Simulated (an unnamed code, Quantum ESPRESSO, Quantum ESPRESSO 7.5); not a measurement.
# Band edges of Hf2CS2 MXene, 1 layer under strain

Aim: band edges, gap and stiffness of Hf2CS2 MXene, 1 layer under biaxial strain.

Main program and level: Quantum ESPRESSO 7.5; plane-wave DFT, PBE, GBRV ultrasoft pseudopotentials (geometry by the unnamed code with PAW datasets; geometry under PBE).

Most raw output is cut from this account.

### Step 1. Set-up

The cell holds 5 atoms: 2 S, 2 Hf and 1 C. Cell: a = 3.289 Å, b = 3.289 Å, c = 21.220 Å, α = 90.0°, β = 90.0°, γ = 120.0°. It derives from Hf2CS2. Vacuum lies along c.

### Step 2. Geometry from the unnamed code

The geometry comes first, from a plane-wave PAW code, so that the later runs on this slab share one structure.

input.yaml

```yaml
crystal:
  lattice:
    - [3.289, 0.0, 0.0]
    - [-1.6445, 2.848357553, 0.0]
    - [0.0, 0.0, 21.2202985305]
  atoms:
    - { symbol: S, position: [0.3333333333, 0.6666666667, 0.3534351785] }
    - { symbol: Hf, position: [0.6666666667, 0.3333333333, 0.4388438493] }
    - { symbol: C, position: [0.0, 0.0, 0.5] }
    - { symbol: Hf, position: [0.3333333333, 0.6666666667, 0.5611561507] }
    - { symbol: S, position: [0.6666666667, 0.3333333333, 0.6465648215] }
kpoints:
  mp_grid: { grid: [12, 12, 1] }
hamiltonian:
  xc: pbe
scf:
  occupations: { method: fermi_dirac, width: 0.05 }
  convergence: { dr2_threshold: 1.0e-08 }
efield:
  axis: 3
  dipole_correction: true
  ramp_position: 0.97
  ramp_width: 0.04
relax:
  f_tol: 0.01
  cell: { fix: [c, alpha, beta] }
output:
  write_potential: true
  write_density: true
  volumetric_format: npy
```

Launch:

```
dft run input.yaml --threads 2 --pin off --max-ram 4096MiB --backend cpu --events-out ev --progress --plain --runs-dir out
```

Wall time 91 s (2 threads of Arm Neoverse N1, shared host); peak memory 0.51 GiB.

The steps of the relaxation:

| step | energy less that of the first step (eV) | largest force component (eV/Å) | pressure (GPa) | volume (Å³) |
| --- | --- | --- | --- | --- |
| 1 | 0.0000 | 2.0076 | 0.60 | 198.80 |
| 2 | -0.5704 | 0.6968 | 1.64 | 208.83 |
| 3 | -0.3040 | 2.1394 | 0.25 | 228.20 |
| 4 | -0.6425 | 0.0403 | -0.27 | 218.45 |
| 5 | -0.6440 | 0.0409 | 0.06 | 217.27 |
| 6 | -0.6442 | 0.0054 | -0.01 | 217.12 |
| 7* | -0.6502 | 0.0065 | 0.01 | 217.12 |

Relaxation steps marked * repeat the geometry before them on a plane-wave basis chosen anew for their cell, so energy and pressure can jump there. Relaxation step 3 was tried and not accepted.

Forces are held to the 6 operations that the run works with; a distortion that breaks them can't arise in this run.

| cell as run | before | after | change |
| --- | --- | --- | --- |
| a (Å) | 3.289 | 3.437 | +4.5 % |
| b (Å) | 3.289 | 3.437 | +4.5 % |

The atoms that moved most (Å, along periodic axes as changes of fractional coordinates times the final cell, across vacuum about the mean position):

| atom | dx | dy | dz | length |
| --- | --- | --- | --- | --- |
| S5 | 0.000 | 0.000 | -0.232 | 0.232 |
| S1 | 0.000 | 0.000 | 0.232 | 0.232 |
| Hf2 | 0.000 | 0.000 | -0.026 | 0.026 |
| Hf4 | 0.000 | 0.000 | 0.026 | 0.026 |

The relaxed structure:

```xyz
5
Lattice="3.4373 0.0000 0.0000 -1.7186 2.9767 0.0000 0.0000 0.0000 21.2203" Properties=species:S:1:pos:R:3
S     0.0000    1.9845    7.7316
Hf    1.7186    0.9922    9.2865
C     0.0000    0.0000   10.6101
Hf    0.0000    1.9845   11.9338
S     1.7186    0.9922   13.4887
```

Read from the output:

```
free energy                     : -33503.8818 eV
energy at zero smearing         : -33503.8794 eV
smearing term TS                : 0.004747 eV
Fermi energy                    : 1.535 eV
symmetry operations             : 6
work function of the upper face : 6.207 eV
work function of the lower face : 6.207 eV
dipole along the normal         : 5.78e-7 e·Å
```

### Step 3. The script

Under ESM bc1 levels count from the vacuum, or from the mean of the two vacuum levels where the sheet has a dipole, so band edges at unlike strains can be compared.

Level of this step: plane-wave DFT, PBE, GBRV ultrasoft pseudopotentials (Quantum ESPRESSO 7.5).

run.py

```python
import json
import numpy as np
from ase import Atoms
from ase.calculators.espresso import Espresso, EspressoProfile

profile = EspressoProfile(command='mpirun -n 2 pw.x -nk 2', pseudo_dir='../pseudo')
pseudopotentials = {'C': 'c_pbe_v1.2.uspp.F.UPF', 'Hf': 'hf_pbe_v1.uspp.F.UPF', 'S': 's_pbe_v1.4.uspp.F.UPF'}
system = {'ecutwfc': 40, 'ecutrho': 200, 'occupations': 'smearing', 'smearing': 'fd', 'degauss': 0.002}


def calculator(name, kpts, **extra):
    data = dict(control=dict(tprnfor=True, verbosity='high', disk_io='none'),
                system=system | extra,
                electrons=dict(conv_thr=1e-09, mixing_beta=0.4, mixing_mode='plain',
                               electron_maxstep=100))
    return Espresso(profile=profile, directory=name, pseudopotentials=pseudopotentials, kpts=kpts, input_data=data)


def centre(atoms):
    z = atoms.positions[:, 2]
    atoms.positions[:, 2] -= (z.max() + z.min()) / 2  # ESM wants the slab about z = 0
    return atoms

sheet = Atoms(
    ['S', 'Hf', 'C', 'Hf', 'S'],
    scaled_positions=[
        [0.3333333333, 0.6666666667, 0.3643491436],
        [0.6666666667, 0.3333333333, 0.4376237527],
        [0.0000000000, 0.0000000000, 0.5000000005],
        [0.3333333333, 0.6666666667, 0.5623762469],
        [0.6666666667, 0.3333333333, 0.6356508563]],
    cell=[
        [3.437250410184, 0.000000000000, 0.000000000000],
        [-1.718625205092, 2.976746174388, 0.000000000000],
        [0.000000000000, 0.000000000000, 21.220298530500]],
    pbc=True)

rows = []
for strain in [-0.03, -0.015, 0.0, 0.015, 0.03]:
    atoms = sheet.copy()
    atoms.set_cell(sheet.cell.array * [[1 + strain], [1 + strain], [1]], scale_atoms=True)
    atoms = centre(atoms)
    atoms.calc = calculator(f's{strain:+.3f}', (12, 12, 1), assume_isolated='esm', esm_bc='bc1', nbnd=24)
    energy = atoms.get_potential_energy()
    levels = np.array([atoms.calc.get_eigenvalues(kpt=i) for i in range(len(atoms.calc.get_ibz_k_points()))])
    top, bottom = levels[:, 19].max(), levels[:, 20].min()
    direct = (levels[:, 20] - levels[:, 19]).min()
    rows.append([strain, energy, top, bottom, direct])
    print(f'strain {strain:+.3f}: E = {energy:.5f} eV, valence top {top:.3f}, conduction bottom {bottom:.3f}, '
          f'gap {bottom - top:.3f}, least direct gap {direct:.3f} eV')

x, energy, top, bottom, direct = np.array(rows).T
area = np.linalg.norm(np.cross(*sheet.cell[:2]))
stiffness = np.polyfit(x, energy, 2)[0] / area * 16.0218  # C11 + C12, heights clamped
print(f'valence and conduction edges move by {np.polyfit(x, top, 1)[0]:.2f} and {np.polyfit(x, bottom, 1)[0]:.2f} eV per unit biaxial strain')
print(f'C11 + C12 with clamped heights: {stiffness:.1f} N/m')
json.dump(dict(rows=rows, stiffness=stiffness), open('result.json', 'w'))
```

Launch:

```
OMP_NUM_THREADS=1 python run.py
```

Read from the output:

```
biaxial stiffness : 295.4 N/m
```

The band edge from the vacuum level by biaxial strain:

| biaxial strain (%) | valence top (eV) | conduction bottom (eV) |
| --- | --- | --- |
| -3.00 | -5.50 | -6.39 |
| -1.50 | -5.63 | -6.36 |
| 0.00 | -5.76 | -6.35 |
| 1.50 | -5.87 | -6.33 |
| 3.00 | -5.96 | -6.31 |

The gap by biaxial strain:

| biaxial strain (%) | on the mesh (eV) | least direct (eV) |
| --- | --- | --- |
| -3.00 | -0.888 | 0.227 |
| -1.50 | -0.733 | 0.368 |
| 0.00 | -0.588 | 0.500 |
| 1.50 | -0.460 | 0.618 |
| 3.00 | -0.351 | 0.719 |

The energy over the lowest by biaxial strain:

| biaxial strain (%) | energy over the lowest (meV) |
| --- | --- |
| -3.00 | 187 |
| -1.50 | 47.3 |
| 0.00 | 0 |
| 1.50 | 39.2 |
| 3.00 | 153 |

### Step 4. Running the series: PBEsol, GBRV ultrasoft

Level of this step: plane-wave DFT, PBEsol, GBRV ultrasoft pseudopotentials (Quantum ESPRESSO 7.5).

run.py is the input of step 3 with these lines changed:

```diff
@@ -6,3 +6,3 @@
 profile = EspressoProfile(command='mpirun -n 2 pw.x -nk 2', pseudo_dir='../pseudo')
-pseudopotentials = {'C': 'c_pbe_v1.2.uspp.F.UPF', 'Hf': 'hf_pbe_v1.uspp.F.UPF', 'S': 's_pbe_v1.4.uspp.F.UPF'}
+pseudopotentials = {'C': 'c_pbesol_v1.2.uspp.F.UPF', 'Hf': 'hf_pbesol_v1.uspp.F.UPF', 'S': 's_pbesol_v1.4.uspp.F.UPF'}
 system = {'ecutwfc': 40, 'ecutrho': 200, 'occupations': 'smearing', 'smearing': 'fd', 'degauss': 0.002}
```

Launch:

```
OMP_NUM_THREADS=1 python run.py
```

Read from the output:

* biaxial stiffness: 284.4 N/m

Table of band edge from the vacuum level by biaxial strain:

| biaxial strain (%) | valence top (eV) | conduction bottom (eV) |
| --- | --- | --- |
| -3.00 | -5.50 | -6.45 |
| -1.50 | -5.63 | -6.43 |
| 0.00 | -5.76 | -6.41 |
| 1.50 | -5.87 | -6.39 |
| 3.00 | -5.97 | -6.37 |

The gap by biaxial strain:

| biaxial strain (%) | on the mesh (eV) | least direct (eV) |
| --- | --- | --- |
| -3.00 | -0.952 | 0.174 |
| -1.50 | -0.796 | 0.315 |
| 0.00 | -0.652 | 0.447 |
| 1.50 | -0.520 | 0.567 |
| 3.00 | -0.407 | 0.672 |

Energy over the lowest against biaxial strain:

| biaxial strain (%) | energy over the lowest (meV) |
| --- | --- |
| -3.00 | 57.0 |
| -1.50 | 0 |
| 0.00 | 32.4 |
| 1.50 | 148 |
| 3.00 | 335 |

### Step 5. A check by hand

Under equal strain ε in the plane, E = A (C11 + C12) ε². From the points at ±1.5 %: d²E/dε² = (47.31 + 39.22 − 2 × 0.00) meV / 0.015² = 385 eV, and 385/(2 × 10.232 Å²) × 16.02 = 301 N/m.

### Step 6. Summary of results

```json
{
  "C11 + C12, heights clamped, PBE, GBRV ultrasoft": "295 N/m",
  "C11 + C12, heights clamped, PBEsol, GBRV ultrasoft": "284 N/m"
}
```

In words: The sheet's biaxial stiffness comes to 295 N/m (PBE, GBRV ultrasoft). The bands overlap at every strain: the sheet is a metal, and edges by band count are no gaps. Heights are clamped under strain, which makes a sheet with several atomic planes too stiff. Zero strain is the PBE cell; under PBEsol the energy is lowest near -1.3 %, so its stiffness is taken away from its own minimum. Semilocal gaps are too small. Spin-orbit coupling is left out; depending on the atoms that carry the levels of interest, it can split and shift them by tenths of an eV to an eV or more.

[Logs are printed without paths, hosts, clocks, repeated set-up lines and the standing remarks that a program may print on its own settings, such as how far it seeks lower states.]

[Hosts, paths, dates, database ids (printed as entryN), source tags and the programs' standing remarks are cut or masked in the printed files.]

[Maps of the electrostatic potential energy from the unnamed code leave out the sawtooth potential of an applied field or a dipole correction, so their vacuum need not be flat; planar profiles and work functions include it.]
